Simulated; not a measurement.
## CrGe2As4 bilayer, AB: dipole of the cell against applied field, fitted and tested on a withheld row

System: CrGe2As4 bilayer, AB, 8 As, 4 Ge and 2 Cr in the cell. Cell as run: a = 3.671, b = 3.671, c = 40.740 Å, angles 90.0, 90.0, 120.0°, 14 atoms. From the study “CrGe2As4 bilayer (AB) in a perpendicular field”.

Method: plane-wave DFT, PBE-D3(BJ), built-in PAW; response to a field along the normal, atoms held. The program's warnings: dispersion switch in reach and xc potential rough in thin density. There is no gap over 0.03 eV, with or without the field. Spin-orbit coupling is left out. The outer anions sit over the metal atoms, one of several polytypes of such layers and not the lowest for every compound.

Computed values, one withheld:

| applied field (V/Å) | dipole of the cell (e·Å) |
| --- | --- |
| -0.2 | -0.3222 |
| -0.1 | -0.1621 |
| 0 | -0.0020 |
| 0.1 | 0.1582 |
| 0.2 | ? |
| 0.35 | 0.5590 |

**Question.** Fit the rows given and predict the dipole of the cell at applied field = 0.2 V/Å.

**Law.** In a weak field the induced dipole is proportional to the field, so the points should lie on a straight line whose intercept is the permanent dipole. In symbols, p = c0 + c1 F, with dipole of the cell in e·Å.

**Fit.** Least squares on 5 rows: the means are 0.03 for F and 0.04618 for the value; the sums about the means are Sxx = 0.178 and Sxy = 0.285193. So c1 = Sxy/Sxx = 1.60221 and c0 = 0.04618 − c1 × 0.03 = -0.0018862.

| applied field (V/Å) | computed | fit | computed − fit |
| --- | --- | --- | --- |
| -0.2 | -0.3222 | -0.32233 | 0.00013 |
| -0.1 | -0.1621 | -0.16211 | 0.00001 |
| 0 | -0.0020 | -0.00189 | -0.00011 |
| 0.1 | 0.1582 | 0.15833 | -0.00013 |
| 0.35 | 0.5590 | 0.55889 | 0.00011 |

The slope, 1.6 e Å²/V, is the response of the cell; times 14.40 eV Å it is a polarisability volume α of 23.1 Å³. Over the cell's area of 11.67 Å², 4πα/A = 24.8 Å, which in a slab model is d (1 − 1/ε).

**Prediction.** At applied field = 0.2 V/Å the law predicts 0.31856 e·Å. The computed value is 0.3184 e·Å, 0.00016 below the prediction (under 0.1 % of it). The row lies between fitted rows, so this is an interpolation. The miss is 1.4 times the rms residual of the fit, 0.00011.

Measured cost of this study's runs, whether or not they are used above (PBE-D3(BJ), spin-polarised, CrGe2As4, 14 atoms, k-mesh 12×12×1, cutoff 420 eV), all on 4 threads of AMD EPYC 9R45 (Zen 5), shared host:

| run | runs | wall time |
| --- | --- | --- |
| SCF, bands and DOS | 2 | 92 to 93 s each |
| SCF and bands | 4 | 71 to 72 s each |

[Hosts, paths, dates, database ids (printed as entryN), source tags and the programs' standing remarks are cut or masked in the printed files.]

[Maps of the electrostatic potential energy from the program leave out the sawtooth potential of an applied field or a dipole correction, so their vacuum need not be flat; planar profiles and work functions include it.]
